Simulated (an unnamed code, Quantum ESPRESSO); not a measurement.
## BN (111), zinc blende: a film clamped to its substrate

A thin film takes the in-plane lattice of its substrate and is free along the normal. How do the free axis and the stress follow the misfit? The strained cell has c along the film normal; unstrained it is a = 2.5508 Å, b = 2.5508 Å, c = 6.2482 Å, α = 90.00°, β = 90.00°, γ = 120.00°, with 6 atoms.

Calculated with Quantum ESPRESSO 7.5, PBEsol, PseudoDojo 0.4.1 norm-conserving potentials, cutoff 1170 eV, Fermi–Dirac smearing 0.02 eV, k-mesh 12×12×5, no spin polarisation, no spin-orbit coupling.

Relaxed positions at 0 %:

```
atom       x       y       z
   N  0.0000  0.0000  0.7500
   N  0.3333  0.6667  0.0833
   N  0.6667  0.3333  0.4167
   B  0.0000  0.0000  0.0000
   B  0.3333  0.6667  0.3333
   B  0.6667  0.3333  0.6667
```

| ε∥ (%) | a (Å) | c (Å) | ε⊥ (%) | σ (GPa, tension positive) |
| --- | --- | --- | --- | --- |
| −3 | 2.4743 | 6.2785 | 0.485 | −36.67 |
| −2 | 2.4998 | 6.2684 | 0.323 | −23.36 |
| −1 | 2.5253 | 6.2583 | 0.161 | −11.17 |
| 0 | 2.5508 | 6.2482 | 0.000 | −0.02 |
| 2 | 2.6018 | 6.2288 | −0.310 | 19.38 |
| 3 | 2.6273 | 6.2194 | −0.461 | 27.76 |

**Question.** A film of this kind shows the reflection with d = c/3 at 2θ = 43.484° (Cu Kα1, λ = 1.5406 Å). What are its in-plane strain and stress?

Least squares with y = y0 + y1 ε + y2 ε² (ε in %) gives ε⊥ = 0.001 + (−0.1579) ε + (0.0012) ε² and σ = 0.00 + (10.720) ε + (−0.496) ε² GPa. The linear terms put the ratio of free to applied strain at −0.158 and the biaxial modulus at 1072 GPa.

Bragg's law gives c = 3λ/(2 sin θ) = 6.2385 Å, so ε⊥ = −0.156 %. Solving the quadratic for the root near zero gives ε∥ = 1.00 % and σ = 10.24 GPa. The run was made at +1 % and its stress is 10.14 GPa.

The negative ε² term means that the crystal stiffens in compression and softens in tension.

The same fit over all rows at other levels or in other programs gives the strain ratio = −0.164 with PBEsol (unnamed code).

Measured cost of this study's runs, whether or not they are used above (PBEsol, BN), on shared hosts:

| program | run | atoms | k-mesh | cutoff | hardware | runs | wall time |
| --- | --- | --- | --- | --- | --- | --- | --- |
| unnamed code | cell relaxation | 2 | 13×13×13 | 600 eV | 8 threads of Arm Neoverse V1 | 1 | 1.2 s |
| unnamed code | cell relaxation and bands | 6 | 12×12×5 | 600 eV | 8 threads of Arm Neoverse V1 | 7 | 5.6 to 9.2 s each |

[Logs are printed without paths, hosts, clocks, repeated set-up lines and the standing remarks that a program may print on its own settings, such as how far it seeks lower states.]
